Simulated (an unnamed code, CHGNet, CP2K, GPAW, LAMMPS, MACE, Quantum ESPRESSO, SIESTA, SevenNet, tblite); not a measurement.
# CP2K runs on glassy 69SiO2-19Al2O3-6SrO-6Li2O (mol %) (106 atoms), part 2 of 3

Aim: run glassy 69SiO2-19Al2O3-6SrO-6Li2O (mol %) (106 atoms) in CP2K and see how near its forces come to a plane-wave reference.

Program: CP2K 2026.2; the method stands at each step. Banners, paths, timers and routine set-up lines are dropped from the logs unmarked, and long logs keep their key lines alone; longer cuts are marked.

So far. Step 2 (PBE, DZVP-MOLOPT-SR, 600/50 Ry, OT DIIS): Forces lie 7.5 % from the reference's. Step 3 (PBE, SZV-MOLOPT-SR, 600/50 Ry, TRS4 filter 1e-03, SCF …): Against the first run (7.5 %), the force difference from the reference is 70 % (4 SCF steps against 35).

### Step 4. PBE, SZV-MOLOPT-SR, 600/50 Ry, TRS4 filter 1e-04, SCF 1e-05

Method: Kohn-Sham DFT, PBE, GTH-PBE pseudopotentials, Gaussian and plane waves, SZV-MOLOPT-SR-GTH, linear-scaling purification of the density matrix.

input.inp

```
&GLOBAL
  PROJECT cell
  RUN_TYPE ENERGY_FORCE
  PRINT_LEVEL LOW
&END GLOBAL
&FORCE_EVAL
  METHOD QS
  STRESS_TENSOR ANALYTICAL
  &DFT
    BASIS_SET_FILE_NAME BASIS_MOLOPT
    POTENTIAL_FILE_NAME GTH_POTENTIALS
    &MGRID
      CUTOFF 600
      REL_CUTOFF 50
      NGRIDS 5
    &END MGRID
    &QS
      EPS_DEFAULT 1.0E-10
      LS_SCF T
    &END QS
    &LS_SCF
      PURIFICATION_METHOD TRS4
      EPS_FILTER 1.0E-04
      EPS_SCF 1.0E-05
      MAX_SCF 60
      S_PRECONDITIONER ATOMIC
      MIXING_FRACTION 0.45
      REPORT_ALL_SPARSITIES F
    &END LS_SCF
    &XC
      &XC_FUNCTIONAL PBE
      &END XC_FUNCTIONAL
    &END XC
    &PRINT
      &MULLIKEN ON
      &END MULLIKEN
    &END PRINT
  &END DFT
  &SUBSYS
    &CELL
      A 11.65850 0.00000 0.00000
      B 0.00000 11.65850 0.00000
      C 0.00000 0.00000 11.65850
    &END CELL
    &COORD
      Si 3.37933 11.50647 8.40520
      Si 5.42085 5.58407 4.38733
      Si 10.11445 7.02156 6.49402
      Si 0.89129 1.33630 7.09373
      Si 4.14203 1.51106 4.50554
      Si 0.92662 7.33751 10.06746
      Si 7.55098 9.68075 2.53491
      Si 3.25890 4.75539 2.41587
      Si 10.04520 8.29747 1.52167
      Si 5.73575 3.32594 0.92953
      Si 10.23943 1.03015 9.22397
      Si 0.12323 0.23795 4.04678
      Si 8.91432 0.75990 2.69941
      Si 8.38456 2.74511 7.20425
      Si 10.12179 4.06136 4.85367
      Si 3.02270 8.27777 7.96380
      Si 11.08793 10.14453 10.87260
      Si 10.39029 2.57361 0.33017
      Si 5.84196 7.19854 7.18933
      Si 2.56767 7.53979 1.16911
[... 82 atom lines left out ...]
      O 4.96582 0.27491 8.23545
      O 3.82760 0.53338 3.12786
      O 10.32500 9.59565 0.56101
      O 8.57949 5.68655 10.37863
    &END COORD
    &KIND Si
      BASIS_SET SZV-MOLOPT-SR-GTH-q4
      POTENTIAL GTH-PBE-q4
    &END KIND
    &KIND Al
      BASIS_SET SZV-MOLOPT-SR-GTH-q3
      POTENTIAL GTH-PBE-q3
    &END KIND
    &KIND Sr
      BASIS_SET SZV-MOLOPT-SR-GTH-q10
      POTENTIAL GTH-PBE-q10
    &END KIND
    &KIND Li
      BASIS_SET SZV-MOLOPT-SR-GTH-q3
      POTENTIAL GTH-PBE-q3
    &END KIND
    &KIND O
      BASIS_SET SZV-MOLOPT-SR-GTH-q6
      POTENTIAL GTH-PBE-q6
    &END KIND
  &END SUBSYS
  &PRINT
    &FORCES ON
    &END FORCES
    &STRESS_TENSOR ON
    &END STRESS_TENSOR
  &END PRINT
&END FORCE_EVAL
```

Run with:

```
> OMP_NUM_THREADS=2 cp2k.psmp -i input.inp > output.txt
```

Numbers of over 12 decimals in the logs are rounded to 6 here.

Log:

```text
CP2K| version string:                                       CP2K version 2026.2
 CP2K| Input file name                                                 input.inp
 GLOBAL| Basis set file name                                        BASIS_MOLOPT
 GLOBAL| Potential file name                                      GTH_POTENTIALS
 GLOBAL| Run type                                                   ENERGY_FORCE
 GLOBAL| Total number of message passing processes                             1
 GLOBAL| Number of threads for this process                                    2
[... lines left out ...]
 Re-scaling the density matrix to get the right number of electrons
[... lines left out ...]
 SCF run converged in     5 steps.
[... lines left out ...]
     106     O        5          6.916048                             -0.916048
 # Total charge                            552.092295                 -0.092295
 !-----------------------------------------------------------------------------!
 ENERGY| Total FORCE_EVAL ( QS ) energy [hartree]          -1259.137669
 FORCES| Atomic forces [hartree/bohr]
 FORCES|   Atom     x               y               z               |f|
 FORCES|      1 -1.00246840E-02 -3.41240838E-02 -7.46697675E-02   8.27074457E-02
 FORCES|      2  1.97692146E-02  9.41146971E-03  1.52615520E-02   2.66891847E-02
 FORCES|      3  1.04039497E-03  2.36139719E-02 -4.79897451E-02   5.34950253E-02
[...]
FORCES|    105 -2.12617559E-02  3.60027595E-02 -8.32196163E-03   4.26323352E-02
 FORCES|    106 -9.67548510E-03  7.49248738E-03  2.20272523E-02   2.51982583E-02
 FORCES| Sum    -5.70690254E-03 -2.98172957E-03  7.88785015E-04
 FORCES| Total atomic force                                       6.48703550E-03
 STRESS| Analytical stress tensor [bar]
 STRESS|                        x                   y                   z
 STRESS|      x        2.00238543544E+05   1.27871083527E+04   1.51972114565E+04
 STRESS|      y        1.27871083527E+04   1.63760122451E+05  -3.80853023360E+03
 STRESS|      z        1.51972114565E+04  -3.80853023360E+03   1.90495493545E+05
 STRESS| 1/3 Trace                                             1.84831386513E+05
```

Numbers from this run, and their distance from the reference:

```
r.m.s. force component                          : 1.946 eV/Å
r.m.s. difference of force components           : 925.5 meV/Å
longest difference of force vectors             : 3029 meV/Å
force difference over r.m.s. force              : 69.82 %
slope of forces against the reference's         : 1.334
correlation of force components                 : 0.9086
pressure                                        : 18.48 GPa
pressure difference                             : 16.62 GPa
energy less the same-level run's                : 6.178 meV/atom
r.m.s. force difference from the same-level run : 23.46 meV/Å
```

This is a coarse setting, run to see what it loses.

Against the first run (7.5 %), the force difference from the reference is 70 % (5 SCF steps against 35).

### Step 5. PBE, SZV-MOLOPT-SR, 600/50 Ry, OT DIIS

Method: Kohn-Sham DFT, PBE, GTH-PBE pseudopotentials, Gaussian and plane waves, SZV-MOLOPT-SR-GTH, orbital transformation.

Edit input.inp of step 4 so:

```diff
@@ -17,14 +17,22 @@
     &QS
-      EPS_DEFAULT 1.0E-10
-      LS_SCF T
+      EPS_DEFAULT 1.0E-12
     &END QS
-    &LS_SCF
-      PURIFICATION_METHOD TRS4
-      EPS_FILTER 1.0E-04
-      EPS_SCF 1.0E-05
-      MAX_SCF 60
-      S_PRECONDITIONER ATOMIC
-      MIXING_FRACTION 0.45
-      REPORT_ALL_SPARSITIES F
-    &END LS_SCF
+    &SCF
+      SCF_GUESS ATOMIC
+      EPS_SCF 1.0E-06
+      MAX_SCF 30
+      &OT
+        MINIMIZER DIIS
+        PRECONDITIONER FULL_ALL
+        ENERGY_GAP 0.001
+      &END OT
+      &OUTER_SCF
+        EPS_SCF 1.0E-06
+        MAX_SCF 8
+      &END OUTER_SCF
+      &PRINT
+        &RESTART OFF
+        &END RESTART
+      &END PRINT
+    &END SCF
     &XC
@@ -36,2 +44,9 @@
       &END MULLIKEN
+      &LOWDIN ON
+      &END LOWDIN
+      &MO_CUBES
+        NHOMO 1
+        NLUMO 4
+        WRITE_CUBE F
+      &END MO_CUBES
     &END PRINT
@@ -45,2 +60,3 @@
     &COORD
+      SCALED
 [... 106 atom lines left out: the same atoms as in the first run ...]
```

Log:

```text
CP2K| version string:                                       CP2K version 2026.2
 CP2K| Input file name                                                 input.inp
 GLOBAL| Basis set file name                                        BASIS_MOLOPT
 GLOBAL| Potential file name                                      GTH_POTENTIALS
 GLOBAL| Run type                                                   ENERGY_FORCE
 GLOBAL| Total number of message passing processes                             1
 GLOBAL| Number of threads for this process                                    2
 TOTAL NUMBERS AND MAXIMUM NUMBERS
  Total number of            - Atomic kinds:                                   5
                             - Atoms:                                        106
[... lines left out ...]
 Number of electrons:                                                        552
[... lines left out ...]
  Step     Update method    Convergence         Total energy    Change
[... lines left out ...]
  Total energy:                                             -1259.160656
[... lines left out ...]
  Step     Update method    Convergence         Total energy    Change
[... lines left out ...]
  *** SCF run converged in     5 steps ***
[... lines left out ...]
  Total energy:                                             -1259.161733
[... lines left out ...]
  outer SCF loop converged in   2 iterations or   35 steps
[... lines left out ...]
     106     O        5          6.574076                             -0.574076
 # Total charge                            552.000000                  0.000000
  Eigenvalues of the occupied subspace spin            1
      -1.64042797     -1.61109807     -1.59084644     -1.58015704
      -1.28985473     -1.27894053     -0.68658493     -0.66693559
      -0.66001888     -0.65750013     -0.64993743     -0.64611309
[...]
0.13160970      0.14721795      0.15247724      0.15476240
 Fermi Energy [eV] :    4.211299
  Using OT eigensolver for additional unoccupied orbitals spin            1
  Lowest Eigenvalues of the unoccupied subspace spin            1
 OT| Eigensolver reached convergence in 99 iterations
       0.22695362      0.27836478      0.28852402      0.30343018
 HOMO - LUMO gap [eV] :    1.964423
 ENERGY| Total FORCE_EVAL ( QS ) energy [hartree]          -1259.161733
 FORCES| Atomic forces [hartree/bohr]
 FORCES|   Atom     x               y               z               |f|
 FORCES|      1 -1.05273335E-02 -3.32467104E-02 -7.55772556E-02   8.32351492E-02
 FORCES|      2  2.00813421E-02  8.98304302E-03  1.54589264E-02   2.68874277E-02
 FORCES|      3  1.54774555E-03  2.37859308E-02 -4.80202299E-02   5.36107126E-02
[...]
FORCES|    105 -2.11550282E-02  3.59845706E-02 -8.65776407E-03   4.26307568E-02
 FORCES|    106 -1.00853452E-02  7.50105481E-03  2.23455448E-02   2.56379286E-02
 FORCES| Sum    -5.69554067E-03 -2.97350118E-03  7.93961051E-04
 FORCES| Total atomic force                                       6.47389118E-03
 STRESS| Analytical stress tensor [bar]
 STRESS|                        x                   y                   z
 STRESS|      x        1.98515793631E+05   1.28987070363E+04   1.51513322873E+04
 STRESS|      y        1.28987070363E+04   1.61919434323E+05  -3.81780736089E+03
 STRESS|      z        1.51513322873E+04  -3.81780736089E+03   1.88875112192E+05
 STRESS| 1/3 Trace                                             1.83103446715E+05
```

Numbers from this run, and their distance from the reference:

* r.m.s. force component: 1.944 eV/Å
* r.m.s. difference of force components: 921.4 meV/Å
* longest difference of force vectors: 2990 meV/Å
* force difference over r.m.s. force: 69.51 %
* slope of forces against the reference's: 1.334
* correlation of force components: 0.9096
* gap (highest filled to lowest empty level): 1.964 eV
* gap difference: -0.951 eV
* pressure: 18.31 GPa
* pressure difference: 16.45 GPa

This is a coarse setting, run to see what it loses.

Against the first run (7.5 %), the force difference from the reference is 70 %, with 418 basis functions against 1352: the smaller basis costs accuracy.

### Step 6. PBE, SZV-MOLOPT-SR, 600/50 Ry, TRS4 filter 1e-06, SCF 1e-06

Method: Kohn-Sham DFT, PBE, GTH-PBE pseudopotentials, Gaussian and plane waves, SZV-MOLOPT-SR-GTH, linear-scaling purification of the density matrix.

Edit input.inp of step 5 so:

```diff
@@ -17,22 +17,14 @@
     &QS
-      EPS_DEFAULT 1.0E-12
+      EPS_DEFAULT 1.0E-10
+      LS_SCF T
     &END QS
-    &SCF
-      SCF_GUESS ATOMIC
+    &LS_SCF
+      PURIFICATION_METHOD TRS4
+      EPS_FILTER 1.0E-06
       EPS_SCF 1.0E-06
-      MAX_SCF 30
-      &OT
-        MINIMIZER DIIS
-        PRECONDITIONER FULL_ALL
-        ENERGY_GAP 0.001
-      &END OT
-      &OUTER_SCF
-        EPS_SCF 1.0E-06
-        MAX_SCF 8
-      &END OUTER_SCF
-      &PRINT
-        &RESTART OFF
-        &END RESTART
-      &END PRINT
-    &END SCF
+      MAX_SCF 60
+      S_PRECONDITIONER ATOMIC
+      MIXING_FRACTION 0.45
+      REPORT_ALL_SPARSITIES F
+    &END LS_SCF
     &XC
@@ -44,9 +36,2 @@
       &END MULLIKEN
-      &LOWDIN ON
-      &END LOWDIN
-      &MO_CUBES
-        NHOMO 1
-        NLUMO 4
-        WRITE_CUBE F
-      &END MO_CUBES
     &END PRINT
```

Log:

```text
CP2K| version string:                                       CP2K version 2026.2
 CP2K| Input file name                                                 input.inp
 GLOBAL| Basis set file name                                        BASIS_MOLOPT
 GLOBAL| Potential file name                                      GTH_POTENTIALS
[... lines left out ...]
 Re-scaling the density matrix to get the right number of electrons
[... lines left out ...]
 SCF run converged in     5 steps.
[... lines left out ...]
 ENERGY| Total FORCE_EVAL ( QS ) energy [hartree]          -1259.161658
[... lines left out ...]
 FORCES|      1 -1.13410848E-02 -3.35065043E-02 -7.56997963E-02   8.35569578E-02
 FORCES|      2  1.97922340E-02  8.83238130E-03  1.54958380E-02   2.66432821E-02
 FORCES|      3  1.68195780E-03  2.37065564E-02 -4.80907475E-02   5.36427981E-02
[...]
FORCES|    105 -2.13065135E-02  3.61447702E-02 -8.49464707E-03   4.28085384E-02
 FORCES|    106 -1.00759781E-02  7.52182123E-03  2.23620059E-02   2.56546767E-02
 FORCES| Sum    -5.69838707E-03 -2.98125263E-03  8.00214047E-04
 FORCES| Total atomic force                                       6.48072719E-03
 STRESS| Analytical stress tensor [bar]
 STRESS|                        x                   y                   z
 STRESS|      x        1.98926984769E+05   1.28789243476E+04   1.51628025897E+04
 STRESS|      y        1.28789243476E+04   1.62355928039E+05  -3.81544678152E+03
 STRESS|      z        1.51628025897E+04  -3.81544678152E+03   1.89212956436E+05
 STRESS| 1/3 Trace                                             1.83498623081E+05
```

Numbers from this run, and their distance from the reference:

* r.m.s. force component: 1.95 eV/Å
* r.m.s. difference of force components: 927.6 meV/Å
* longest difference of force vectors: 3012 meV/Å
* force difference over r.m.s. force: 69.98 %
* slope of forces against the reference's: 1.337
* correlation of force components: 0.909
* pressure: 18.35 GPa
* pressure difference: 16.49 GPa
* energy less the same-level run's: 0.0191 meV/atom
* r.m.s. force difference from the same-level run: 10.22 meV/Å

This is a coarse setting, run to see what it loses.

Against the first run (7.5 %), the force difference from the reference is 70 % (5 SCF steps against 35).

### Step 7. LDA, DZVP-MOLOPT-SR, 600/50 Ry, OT DIIS

Method: Kohn-Sham DFT, LDA, GTH-PADE pseudopotentials, Gaussian and plane waves, DZVP-MOLOPT-SR-GTH, orbital transformation.

input.inp

```
&GLOBAL
  PROJECT cell
  RUN_TYPE ENERGY_FORCE
  PRINT_LEVEL LOW
&END GLOBAL
&FORCE_EVAL
  METHOD QS
  STRESS_TENSOR ANALYTICAL
  &DFT
    BASIS_SET_FILE_NAME BASIS_MOLOPT
    POTENTIAL_FILE_NAME GTH_POTENTIALS
    &MGRID
      CUTOFF 600
      REL_CUTOFF 50
      NGRIDS 5
    &END MGRID
    &QS
      EPS_DEFAULT 1.0E-12
    &END QS
    &SCF
      SCF_GUESS ATOMIC
      EPS_SCF 1.0E-06
      MAX_SCF 30
      &OT
        MINIMIZER DIIS
        PRECONDITIONER FULL_ALL
        ENERGY_GAP 0.001
      &END OT
      &OUTER_SCF
        EPS_SCF 1.0E-06
        MAX_SCF 8
      &END OUTER_SCF
      &PRINT
        &RESTART OFF
        &END RESTART
      &END PRINT
    &END SCF
    &XC
      &XC_FUNCTIONAL PADE
      &END XC_FUNCTIONAL
    &END XC
    &PRINT
      &MULLIKEN ON
      &END MULLIKEN
      &LOWDIN ON
      &END LOWDIN
      &MO_CUBES
        NHOMO 1
        NLUMO 4
        WRITE_CUBE F
      &END MO_CUBES
    &END PRINT
  &END DFT
  &SUBSYS
    &CELL
      A 11.65850 0.00000 0.00000
      B 0.00000 11.65850 0.00000
      C 0.00000 0.00000 11.65850
    &END CELL
    &TOPOLOGY
      COORD_FILE_NAME structure.xyz
      COORD_FILE_FORMAT XYZ
    &END TOPOLOGY
    &KIND Si
      BASIS_SET DZVP-MOLOPT-SR-GTH-q4
      POTENTIAL GTH-PADE-q4
    &END KIND
    &KIND Al
      BASIS_SET DZVP-MOLOPT-SR-GTH-q3
      POTENTIAL GTH-PADE-q3
    &END KIND
    &KIND Sr
      BASIS_SET DZVP-MOLOPT-SR-GTH-q10
      POTENTIAL GTH-PADE-q10
    &END KIND
    &KIND Li
      BASIS_SET DZVP-MOLOPT-SR-GTH-q3
      POTENTIAL GTH-PADE-q3
    &END KIND
    &KIND O
      BASIS_SET DZVP-MOLOPT-SR-GTH-q6
      POTENTIAL GTH-PADE-q6
    &END KIND
  &END SUBSYS
  &PRINT
    &FORCES ON
    &END FORCES
    &STRESS_TENSOR ON
    &END STRESS_TENSOR
  &END PRINT
&END FORCE_EVAL
```

structure.xyz

```xyz
106

Si 3.37933 11.50647 8.40520
Si 5.42085 5.58407 4.38733
Si 10.11445 7.02156 6.49402
Si 0.89129 1.33630 7.09373
Si 4.14203 1.51106 4.50554
Si 0.92662 7.33751 10.06746
Si 7.55098 9.68075 2.53491
Si 3.25890 4.75539 2.41587
Si 10.04520 8.29747 1.52167
Si 5.73575 3.32594 0.92953
Si 10.23943 1.03015 9.22397
Si 0.12323 0.23795 4.04678
Si 8.91432 0.75990 2.69941
Si 8.38456 2.74511 7.20425
Si 10.12179 4.06136 4.85367
Si 3.02270 8.27777 7.96380
Si 11.08793 10.14453 10.87260
Si 10.39029 2.57361 0.33017
Si 5.84196 7.19854 7.18933
Si 2.56767 7.53979 1.16911
[... 82 atom lines left out ...]
O 4.96582 0.27491 8.23545
O 3.82760 0.53338 3.12786
O 10.32500 9.59565 0.56101
O 8.57949 5.68655 10.37863
```

Run with:

```
> OMP_NUM_THREADS=1 mpirun -np 4 cp2k.psmp -i input.inp > output.txt
```

Log:

```text
CP2K| version string:                                       CP2K version 2026.2
 CP2K| Input file name                                                 input.inp
 GLOBAL| Basis set file name                                        BASIS_MOLOPT
 GLOBAL| Potential file name                                      GTH_POTENTIALS
 GLOBAL| Run type                                                   ENERGY_FORCE
 GLOBAL| Total number of message passing processes                             4
 GLOBAL| Number of threads for this process                                    1
[... lines left out ...]
 Number of electrons:                                                        552
[... lines left out ...]
  Step     Update method    Convergence         Total energy    Change
[... lines left out ...]
  Total energy:                                             -1266.518117
[... lines left out ...]
  Step     Update method    Convergence         Total energy    Change
[... lines left out ...]
  *** SCF run converged in     5 steps ***
[... lines left out ...]
  Total energy:                                             -1266.519239
[... lines left out ...]
  outer SCF loop converged in   2 iterations or   35 steps
[... lines left out ...]
 Fermi Energy [eV] :    1.828636
  Using OT eigensolver for additional unoccupied orbitals spin            1
  Lowest Eigenvalues of the unoccupied subspace spin            1
 OT| Eigensolver reached convergence in 201 iterations
       0.16690938      0.20094686      0.21608390      0.21983917
 HOMO - LUMO gap [eV] :    2.713199
 ENERGY| Total FORCE_EVAL ( QS ) energy [hartree]          -1266.519239
 FORCES| Atomic forces [hartree/bohr]
 FORCES|   Atom     x               y               z               |f|
 FORCES|      1 -9.12813850E-03 -1.22459984E-02 -4.52166101E-02   4.77266092E-02
 FORCES|      2  3.23945921E-02  1.36229034E-02 -6.96965086E-03   3.58269330E-02
 FORCES|      3  3.34744878E-03  1.02053037E-02 -3.33940373E-02   3.50787024E-02
[...]
FORCES|    105 -5.64628450E-03  1.71823729E-02 -1.98520057E-02   2.68554761E-02
 FORCES|    106 -8.75314325E-03  4.12688177E-03  1.99098009E-02   2.21370468E-02
 FORCES| Sum    -1.11500567E-03 -2.90003201E-04  1.62356291E-04
 FORCES| Total atomic force                                       1.16348574E-03
 STRESS| Analytical stress tensor [bar]
 STRESS|                        x                   y                   z
 STRESS|      x       -3.26117876854E+04   1.33805864373E+04   1.13375996168E+04
 STRESS|      y        1.33805864373E+04  -6.32849060780E+04  -3.82209020399E+03
 STRESS|      z        1.13375996168E+04  -3.82209020399E+03  -3.64471848856E+04
 STRESS| 1/3 Trace                                            -4.41146262163E+04
```

Against the reference:

```
r.m.s. force component                           : 1.198 eV/Å
r.m.s. difference of force components            : 215.3 meV/Å
longest difference of force vectors              : 902.5 meV/Å
force difference over r.m.s. force               : 16.24 %
slope of forces against the reference's          : 0.895
correlation of force components                  : 0.9906
gap (highest filled to lowest empty level) : 2.713 eV
gap difference                                   : -0.2022 eV
pressure                                         : -4.412 GPa
pressure difference                              : -6.271 GPa
```

Against the first run (7.5 %), the force difference from the reference is 16 %; the model has changed, so this is no error of the program alone.

(Continued in part 3 of 3.)

[Also dropped from logs without a mark: logging warnings of Python, and SIESTA's first energy breakdown and zero terms.]

[Logs are printed without paths, hosts, clocks, repeated set-up lines and the standing remarks that a program may print on its own settings, such as how far it seeks lower states.]

[Hosts, paths, dates, database ids (printed as entryN), source tags and the programs' standing remarks are cut or masked in the printed files.]

[This study's Quantum ESPRESSO runs used version 7.5.]
